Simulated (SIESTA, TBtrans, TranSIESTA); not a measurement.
# Transport through two Ta(110) faces with their outer planes 2.6 Å apart, first of a series, part 3 of 4

Aim: the trend of the conductance over a series that starts from two Ta(110) faces with their outer planes 2.6 Å apart. The current runs along the third cell vector; the first and last atoms are layers of the leads.

SIESTA 5.4.2, TranSIESTA 5.4.2 and TBtrans 5.4.2; LDA, numerical atomic orbitals (SZP), PseudoDojo norm-conserving files converted to PSML; Green functions with half-infinite leads (the session's first sound run).

So far, conductance (G₀): step 4 (T(E) at 0 V, case gap 2.6 Å) 1.45; step 6 (another cell, case gap 3.1 Å) 0.855. Also open channels of the lead: step 4 1.78.

## 8. Transmission at zero bias, case gap 3.6 Å

This step: LDA, numerical atomic orbitals (SZP), PseudoDojo norm-conserving files converted to PSML; open system by non-equilibrium Green functions (TBtrans 5.4.2).

File TBT.fdf:

```
TS.Voltage 0 eV
%block TBT.k
  16 0 0 0.0
  0 18 0 0.0
  0 0 1 0.0
%endblock TBT.k
%block TBT.Contour.line
  from -1.02 eV to 1.02 eV
  delta 0.04 eV
  method mid-rule
%endblock TBT.Contour.line
TBT.T.Bulk true
TBT.DOS.Gf true
TBT.T.Eig 0
TBT.Elecs.Eta 0.0001 eV
%include DEV.fdf
```

Started as:

```
OMP_NUM_THREADS=1 mpirun -n 4 tbtrans TBT.fdf > s2.tbt0.out
```

What it wrote:

```text
[set-up: chosen lines alone; mixer, timer, moment and ruler lines and repeats of a warning are left out throughout]
                           *  WELCOME TO TBtrans  *
reinit: Reading from file TBT.fdf
reinit: System Label: DEV
tbt: Number of transport k-points = 146
tbt: Electronic temperature (reference)             =  300.0000 K
tbt: No applied bias
tbt:           >> Electrodes <<
tbt: >> Left
tbt:   Chemical shift                               =    0.000000 eV
tbt:   Electronic temperature                       =  300.000000 K
[...]
tbt:   Chemical shift                               =    0.000000 eV
tbt:   Electronic temperature                       =  300.000000 K
tbt:   Electrode self-energy imaginary Eta          =  0.1000E-03 eV
ts:              >> TBtrans contour <<
 Left principal cell is perfect!
 Right principal cell is perfect!
Region (4): [A]-device
  [ 5 -- 8 ]
  [ 1 -- 4 ]
  [ 5 -- 7 ]
  [ 9 -- 12 ]
  [ 6 -- 8 ]
Region (3): [TRI] device region
tbt: [memory] sum of electrode and sparse: 4.516 MB
tbt: Estimated file size of DEV.TBT.nc: 4.525 MB
[...]
Currents (ensure entire Fermi function window):
Left -> Right, V [V] / I [A]:  0.00000     V /  0.00000     A
Left -> Right, V [V] / P [W]:  0.00000     V /  0.00000     W
```

The job ended after 33 s (4 MPI ranks of Arm Neoverse V1, shared host; peak memory 0.19 GiB).

One spin. Transmission against energy, zero at the Fermi level:

energy (eV), transmission and a bar from the least value:
```
   -1.000      0.382 #############
   -0.960      0.402 ###############
   -0.880      0.419 ################
   -0.840      0.430 #################
   -0.800      0.430 #################
   -0.720      0.416 ################
   -0.680      0.427 ################
   -0.640      0.435 #################
   -0.560      0.433 #################
   -0.520      0.442 #################
   -0.440      0.495 #####################
   -0.400      0.518 ######################
   -0.360      0.538 #######################
   -0.280      0.629 #############################
   -0.240      0.618 #############################
   -0.200      0.617 #############################
   -0.120      0.630 #############################
   -0.080      0.639 ##############################
   -0.040      0.622 #############################
    0.000      0.616 #############################
    0.040      0.579 ##########################
    0.080      0.567 #########################
    0.120      0.553 ########################
    0.200      0.534 #######################
    0.240      0.506 #####################
    0.280      0.487 ####################
    0.360      0.455 ##################
    0.400      0.436 #################
    0.440      0.420 ################
    0.520      0.392 ##############
    0.560      0.374 #############
    0.640      0.333 ##########
    0.680      0.315 #########
    0.720      0.319 #########
    0.800      0.277 #######
    0.840      0.246 #####
    0.880      0.240 ####
    0.960      0.186 #
    1.000      0.174
```

The conductance is 0.606 G0, 0.42 times that of the case gap 2.6 Å. Per area that is a resistance of 0.00166 Ω µm², or 1.10 fΩ m² once the contact resistance of the lead's 1.809 channels (thermal mean) is taken off.

## 9. The junction at zero bias, case gap 4.1 Å

This step: LDA, numerical atomic orbitals (SZP), PseudoDojo norm-conserving files converted to PSML; open system by non-equilibrium Green functions (TranSIESTA 5.4.2).

Changed here: gap 4.1 Å.

File DEV.fdf:

```
SystemLabel DEV
NumberOfAtoms 12
NumberOfSpecies 1
%block ChemicalSpeciesLabel
  1 73 Ta
%endblock ChemicalSpeciesLabel
LatticeConstant 1.0 Ang
%block LatticeVectors
  3.320000 0.000000 0.000000
  1.660000 2.347595 0.000000
  0.000000 0.000000 29.923540
%endblock LatticeVectors
AtomicCoordinatesFormat Ang
%block AtomicCoordinatesAndAtomicSpecies
  0.000000 0.000000 1.173797 1
  1.660000 0.000000 3.521392 1
  0.000000 0.000000 5.868986 1
  1.660000 0.000000 8.216581 1
  0.000000 0.000000 10.564175 1
  1.660000 0.000000 12.911770 1
  0.000000 0.000000 17.011770 1
  1.660000 0.000000 19.359364 1
  0.000000 0.000000 21.706959 1
  1.660000 0.000000 24.054553 1
  0.000000 0.000000 26.402148 1
  1.660000 0.000000 28.749742 1
%endblock AtomicCoordinatesAndAtomicSpecies
XC.Functional LDA
XC.Authors PW92
PAO.BasisSize SZP
PAO.EnergyShift 0.01 Ry
PAO.SplitNorm 0.15
Mesh.Cutoff 300 Ry
ElectronicTemperature 300 K
Spin non-polarized
MaxSCFIterations 200
SCF.MustConverge true
SCF.DM.Tolerance 0.002
SCF.H.Tolerance 0.03 eV
TS.SCF.DM.Tolerance 0.0001
TS.SCF.H.Tolerance 2.205e-04 Ry
SCF.Mixer.Method Pulay
SCF.Mixer.Weight 0.05
SCF.Mixer.History 10
WriteMullikenPop 1
%block kgrid.MonkhorstPack
  8 0 0 0.0
  0 10 0 0.0
  0 0 2 0.0
%endblock kgrid.MonkhorstPack
%block TS.Elecs
  Left
  Right
%endblock TS.Elecs
%block TS.Elec.Left
  HS ELEC.TSHS
  DM-init bulk
  chemical-potential Left
  semi-inf-direction -A3
  electrode-position 1
  bulk true
  Eta 0.0001 eV
  Out-of-core true
  tbt.Out-of-core false
%endblock TS.Elec.Left
%block TS.Elec.Right
  HS ELEC.TSHS
  DM-init bulk
  chemical-potential Right
  semi-inf-direction +A3
  electrode-position end -1
  bulk true
  Eta 0.0001 eV
  Out-of-core true
  tbt.Out-of-core false
%endblock TS.Elec.Right
%block TS.ChemPots
  Left
  Right
%endblock TS.ChemPots
%block TS.ChemPot.Left
  mu V/2
  contour.eq
    begin
      C-Left
      T-Left
    end
%endblock TS.ChemPot.Left
%block TS.Contour.C-Left
  part circle
  from -90.0 eV + V/2 to -10 kT + V/2
  points 40
  method g-legendre
%endblock TS.Contour.C-Left
%block TS.Contour.T-Left
  part tail
  from prev to inf
  points 10
  method g-fermi
%endblock TS.Contour.T-Left
%block TS.ChemPot.Right
  mu -V/2
  contour.eq
    begin
      C-Right
      T-Right
    end
%endblock TS.ChemPot.Right
%block TS.Contour.C-Right
  part circle
  from -90.0 eV - V/2 to -10 kT - V/2
  points 40
  method g-legendre
%endblock TS.Contour.C-Right
%block TS.Contour.T-Right
  part tail
  from prev to inf
  points 10
  method g-fermi
%endblock TS.Contour.T-Right
TS.Elecs.Neglect.Principal true
TS.Contours.Eq.Pole 2.5 eV
%block TS.Contours.nEq
  neq
%endblock TS.Contours.nEq
%block TS.Contour.nEq.neq
  part line
  from -|V|/2 - 5 kT to |V|/2 + 5 kT
  delta 0.02 eV
  method mid-rule
%endblock TS.Contour.nEq.neq
Diag.ParallelOverK true
SaveElectrostaticPotential true
DM.UseSaveDM true
SolutionMethod transiesta
TS.Voltage 0 eV
TS.SCF.dQ.Converge false
TS.Contours.nEq.Eta 0.005 eV
```

Started as:

```
OMP_NUM_THREADS=1 mpirun -n 4 siesta DEV.fdf > s3.scf0.out
```

What it wrote:

```text
[...]
initatomlists: Number of atoms, orbitals, and projectors:     12   156   384
siesta: k-grid: Number of k-points = 93
ts: Voltage                                         =    0.0000 Volts
Attempting to read DM, EDM from TSDE file... Failed...
Attempting to read DM from file... Failed...
InitMesh: MESH = 30 x 30 x 320 = 288000
[...]
iscf     Eharris(eV)        E_KS(eV)     FreeEng(eV)     dDmax    Ef(eV) dHmax(eV)
[...]
ts-scf:   11   -25944.842432   -25944.838609   -25944.838609  0.000026 -4.600392  0.005244
[...]
ts-scf:   13   -25944.847581   -25944.841074   -25944.841074  0.000083 -4.600392  0.004929
ts-q:    50.956    50.960     1.041    50.960     1.041 -0.643E-03
ts-scf:   14   -25944.841964   -25944.841475   -25944.841475  0.000014 -4.600392  0.000190
[...]
SCF Convergence by DM+H criterion
max |DM_out - DM_in|         :     0.0000137773
max |H_out - H_in|      (eV) :     0.0001903996
     Q(TS) - Q(dev)          :    -0.0006426541
SCF cycle converged after 14 iterations
Total charge                  [Q]  :    155.99936
Excess charge                [dQ]  : -6.42654E-04
siesta:         Total =  -21263.344167
siesta:         Fermi =      -4.600392
Job completed
```

Run time: 51 s. Hardware: 4 MPI ranks; peak memory 0.82 GiB.

The open region is not held to a fixed charge; it ends 6.4e-4 electron under neutrality, which is small.

## 10. T(E) at 0 V, case gap 4.1 Å

This step: LDA, numerical atomic orbitals (SZP), PseudoDojo norm-conserving files converted to PSML; open system by non-equilibrium Green functions (TBtrans 5.4.2).

TBT.fdf is that of step 8.

Started as:

```
OMP_NUM_THREADS=1 mpirun -n 4 tbtrans TBT.fdf > s3.tbt0.out
```

What it wrote:

```text
[set-up: chosen lines alone; mixer, timer, moment and ruler lines and repeats of a warning are left out throughout]
                           *  WELCOME TO TBtrans  *
reinit: Reading from file TBT.fdf
reinit: System Label: DEV
tbt: Number of transport k-points = 146
tbt: Electronic temperature (reference)             =  300.0000 K
tbt: No applied bias
tbt:           >> Electrodes <<
tbt: >> Left
tbt:   Chemical shift                               =    0.000000 eV
tbt:   Electronic temperature                       =  300.000000 K
[...]
tbt:   Chemical shift                               =    0.000000 eV
tbt:   Electronic temperature                       =  300.000000 K
tbt:   Electrode self-energy imaginary Eta          =  0.1000E-03 eV
ts:              >> TBtrans contour <<
 Left principal cell is perfect!
 Right principal cell is perfect!
Region (4): [A]-device
  [ 5 -- 8 ]
  [ 1 -- 4 ]
  [ 5 -- 7 ]
  [ 9 -- 12 ]
  [ 6 -- 8 ]
Region (3): [TRI] device region
tbt: [memory] sum of electrode and sparse: 4.437 MB
tbt: Estimated file size of DEV.TBT.nc: 4.525 MB
[...]
Currents (ensure entire Fermi function window):
Left -> Right, V [V] / I [A]:  0.00000     V /  0.00000     A
Left -> Right, V [V] / P [W]:  0.00000     V /  0.00000     W
```

Run time: 32 s. Hardware: 4 MPI ranks; peak memory 0.19 GiB.

One spin. Transmission against energy, zero at the Fermi level:

energy (eV), transmission and a bar from the least value:
```
   -1.000      0.303 ################
   -0.960      0.320 #################
   -0.880      0.309 ################
   -0.840      0.322 #################
   -0.800      0.321 #################
   -0.720      0.322 #################
   -0.680      0.326 #################
   -0.640      0.331 ##################
   -0.560      0.349 ###################
   -0.520      0.346 ###################
   -0.440      0.372 #####################
   -0.400      0.389 ######################
   -0.360      0.412 ########################
   -0.280      0.478 #############################
   -0.240      0.469 ############################
   -0.200      0.471 #############################
   -0.120      0.489 ##############################
   -0.080      0.488 ##############################
   -0.040      0.464 ############################
    0.000      0.432 ##########################
    0.040      0.415 ########################
    0.080      0.403 #######################
    0.120      0.395 #######################
    0.200      0.374 #####################
    0.240      0.362 ####################
    0.280      0.342 ###################
    0.360      0.309 ################
    0.400      0.299 ###############
    0.440      0.272 #############
    0.520      0.248 ###########
    0.560      0.247 ###########
    0.640      0.225 ##########
    0.680      0.201 ########
    0.720      0.188 #######
    0.800      0.147 ####
    0.840      0.123 ##
    0.880      0.118 #
    0.960      0.105 
    1.000      0.100
```

The conductance is 0.438 G0, 0.30 times that of the case gap 2.6 Å. By hand: Mott's formula S = −(π²k²T/3e) d ln T/dE has the factor 7.33 µV/K × eV at 300 K; T(−0.05 eV) = 0.4695 and T(+0.05 eV) = 0.4121 give a slope of -1.31 per eV and S ≈ 9.57 µV/K, against 8.20 from the full integral. Per area that is a resistance of 0.00230 Ω µm², or 1.74 fΩ m² once the contact resistance of the lead's 1.809 channels (thermal mean) is taken off.

## 11. The junction at zero bias, case gap 4.6 Å

This step: LDA, numerical atomic orbitals (SZP), PseudoDojo norm-conserving files converted to PSML; open system by non-equilibrium Green functions (TranSIESTA 5.4.2).

Changed here: gap 4.6 Å.

Changes to DEV.fdf since step 9:

```diff
@@ -10,3 +10,3 @@
   1.660000 2.347595 0.000000
-  0.000000 0.000000 29.923540
+  0.000000 0.000000 30.423540
 %endblock LatticeVectors
@@ -20,8 +20,8 @@
   1.660000 0.000000 12.911770 1
-  0.000000 0.000000 17.011770 1
-  1.660000 0.000000 19.359364 1
-  0.000000 0.000000 21.706959 1
-  1.660000 0.000000 24.054553 1
-  0.000000 0.000000 26.402148 1
-  1.660000 0.000000 28.749742 1
+  0.000000 0.000000 17.511770 1
+  1.660000 0.000000 19.859364 1
+  0.000000 0.000000 22.206959 1
+  1.660000 0.000000 24.554553 1
+  0.000000 0.000000 26.902148 1
+  1.660000 0.000000 29.249742 1
 %endblock AtomicCoordinatesAndAtomicSpecies
```

Started as:

```
OMP_NUM_THREADS=1 mpirun -n 4 siesta DEV.fdf > s4.scf0.out
```

What it wrote:

```text
[...]
initatomlists: Number of atoms, orbitals, and projectors:     12   156   384
siesta: k-grid: Number of k-points = 93
ts: Voltage                                         =    0.0000 Volts
Attempting to read DM, EDM from TSDE file... Failed...
Attempting to read DM from file... Failed...
InitMesh: MESH = 30 x 30 x 320 = 288000
[...]
iscf     Eharris(eV)        E_KS(eV)     FreeEng(eV)     dDmax    Ef(eV) dHmax(eV)
[...]
ts-scf:   11   -25944.416648   -25944.413283   -25944.413283  0.000029 -4.604574  0.004794
[...]
ts-scf:   13   -25944.415083   -25944.418771   -25944.418771  0.000048 -4.604574  0.007532
ts-q:    50.970    50.960     1.034    50.960     1.034 -0.125E-02
ts-scf:   14   -25944.419591   -25944.419136   -25944.419136  0.000021 -4.604574  0.000123
[...]
SCF Convergence by DM+H criterion
max |DM_out - DM_in|         :     0.0000213459
max |H_out - H_in|      (eV) :     0.0001230969
     Q(TS) - Q(dev)          :    -0.0012531136
SCF cycle converged after 14 iterations
Total charge                  [Q]  :    155.99875
Excess charge                [dQ]  : -1.25311E-03
siesta:         Total =  -21262.921828
siesta:         Fermi =      -4.604574
Job completed
```

Wall time 49 s (4 MPI ranks); peak memory 0.8 GiB.

The open region is not held to a fixed charge; it ends 0.0013 electron under neutrality, which is small.

## 12. Transmission at zero bias, case gap 4.6 Å

This step: LDA, numerical atomic orbitals (SZP), PseudoDojo norm-conserving files converted to PSML; open system by non-equilibrium Green functions (TBtrans 5.4.2).

TBT.fdf is that of step 10.

Started as:

```
OMP_NUM_THREADS=1 mpirun -n 4 tbtrans TBT.fdf > s4.tbt0.out
```

What it wrote:

```text
[set-up: chosen lines alone; mixer, timer, moment and ruler lines and repeats of a warning are left out throughout]
                           *  WELCOME TO TBtrans  *
reinit: Reading from file TBT.fdf
reinit: System Label: DEV
tbt: Number of transport k-points = 146
tbt: Electronic temperature (reference)             =  300.0000 K
tbt: No applied bias
tbt:           >> Electrodes <<
tbt: >> Left
tbt:   Chemical shift                               =    0.000000 eV
tbt:   Electronic temperature                       =  300.000000 K
[...]
tbt:   Chemical shift                               =    0.000000 eV
tbt:   Electronic temperature                       =  300.000000 K
tbt:   Electrode self-energy imaginary Eta          =  0.1000E-03 eV
ts:              >> TBtrans contour <<
 Left principal cell is perfect!
 Right principal cell is perfect!
Region (4): [A]-device
  [ 5 -- 8 ]
  [ 1 -- 4 ]
  [ 5 -- 6 ]
  [ 9 -- 12 ]
  [ 7 -- 8 ]
Region (3): [TRI] device region
tbt: [memory] sum of electrode and sparse: 4.364 MB
tbt: Estimated file size of DEV.TBT.nc: 4.525 MB
[...]
Currents (ensure entire Fermi function window):
Left -> Right, V [V] / I [A]:  0.00000     V /  0.00000     A
Left -> Right, V [V] / P [W]:  0.00000     V /  0.00000     W
```

Wall time 32 s (4 MPI ranks); peak memory 0.22 GiB.

One spin. Table of transmission by energy, zero at the Fermi level:

| energy (eV) | transmission |
| --- | --- |
| -1.000 | 0.247 |
| -0.920 | 0.251 |
| -0.880 | 0.246 |
| -0.800 | 0.264 |
| -0.720 | 0.259 |
| -0.640 | 0.280 |
| -0.600 | 0.277 |
| -0.520 | 0.256 |
| -0.440 | 0.292 |
| -0.360 | 0.329 |
| -0.320 | 0.352 |
| -0.280 | 0.378 |
| -0.240 | 0.364 |
| -0.160 | 0.362 |
| -0.120 | 0.371 |
| -0.080 | 0.379 |
| -0.040 | 0.367 |
| 0.000 | 0.337 |
| 0.040 | 0.337 |
| 0.120 | 0.278 |
| 0.160 | 0.268 |
| 0.240 | 0.268 |
| 0.320 | 0.243 |
| 0.360 | 0.237 |
| 0.440 | 0.190 |
| 0.520 | 0.184 |
| 0.600 | 0.154 |
| 0.640 | 0.153 |
| 0.720 | 0.129 |
| 0.800 | 0.0992 |
| 0.880 | 0.0741 |
| 0.920 | 0.0619 |
| 1.000 | 0.0524 |

The conductance is 0.345 G0, 0.24 times that of the case gap 2.6 Å. Per area that is a resistance of 0.00292 Ω µm², or 2.36 fΩ m² once the contact resistance of the lead's 1.809 channels (thermal mean) is taken off.

## 13. Self-consistent junction, 0 V, case gap 5.2 Å

This step: LDA, numerical atomic orbitals (SZP), PseudoDojo norm-conserving files converted to PSML; open system by non-equilibrium Green functions (TranSIESTA 5.4.2).

Changed here: gap 5.2 Å.

Changes to DEV.fdf since step 11:

```diff
@@ -10,3 +10,3 @@
   1.660000 2.347595 0.000000
-  0.000000 0.000000 30.423540
+  0.000000 0.000000 31.023540
 %endblock LatticeVectors
@@ -20,8 +20,8 @@
   1.660000 0.000000 12.911770 1
-  0.000000 0.000000 17.511770 1
-  1.660000 0.000000 19.859364 1
-  0.000000 0.000000 22.206959 1
-  1.660000 0.000000 24.554553 1
-  0.000000 0.000000 26.902148 1
-  1.660000 0.000000 29.249742 1
+  0.000000 0.000000 18.111770 1
+  1.660000 0.000000 20.459364 1
+  0.000000 0.000000 22.806959 1
+  1.660000 0.000000 25.154553 1
+  0.000000 0.000000 27.502148 1
+  1.660000 0.000000 29.849742 1
 %endblock AtomicCoordinatesAndAtomicSpecies
```

Started as:

```
OMP_NUM_THREADS=1 mpirun -n 4 siesta DEV.fdf > s5.scf0.out
```

What it wrote:

```text
[...]
initatomlists: Number of atoms, orbitals, and projectors:     12   156   384
siesta: k-grid: Number of k-points = 93
ts: Voltage                                         =    0.0000 Volts
Attempting to read DM, EDM from TSDE file... Failed...
Attempting to read DM from file... Failed...
InitMesh: MESH = 30 x 30 x 324 = 291600
[...]
iscf     Eharris(eV)        E_KS(eV)     FreeEng(eV)     dDmax    Ef(eV) dHmax(eV)
[...]
ts-scf:   11   -25944.279693   -25944.199383   -25944.199383  0.000421 -4.600333  0.189192
[...]
ts-scf:   13   -25944.123371   -25944.127728   -25944.127728  0.000098 -4.600333  0.003533
ts-q:    50.974    50.960     1.032    50.960     1.032 -0.149E-02
ts-scf:   14   -25944.130285   -25944.128966   -25944.128966  0.000007 -4.600333  0.000296
[...]
SCF Convergence by DM+H criterion
max |DM_out - DM_in|         :     0.0000065031
max |H_out - H_in|      (eV) :     0.0002960065
     Q(TS) - Q(dev)          :    -0.0014924003
SCF cycle converged after 14 iterations
Total charge                  [Q]  :    155.99851
Excess charge                [dQ]  : -1.49240E-03
siesta:         Total =  -21262.631658
siesta:         Fermi =      -4.600333
Job completed
```

Elapsed: 45 s, on 4 MPI ranks; peak memory 0.8 GiB.

The open region is not held to a fixed charge; it ends 0.0015 electron under neutrality, which is small. The largest force on an atom between the electrode layers and over 3 Å from them is 1.0 eV/Å, so this geometry lies well off its minimum at this level.

[end of part 3 of 4]

[Logs are printed without paths, hosts, clocks, repeated set-up lines and the standing remarks that a program may print on its own settings, such as how far it seeks lower states.]

[Hosts, paths, dates, database ids (printed as entryN), source tags and the programs' standing remarks are cut or masked in the printed files.]

[The hand estimate by Mott's formula is printed only where it lies within 25 % of the full integral.]
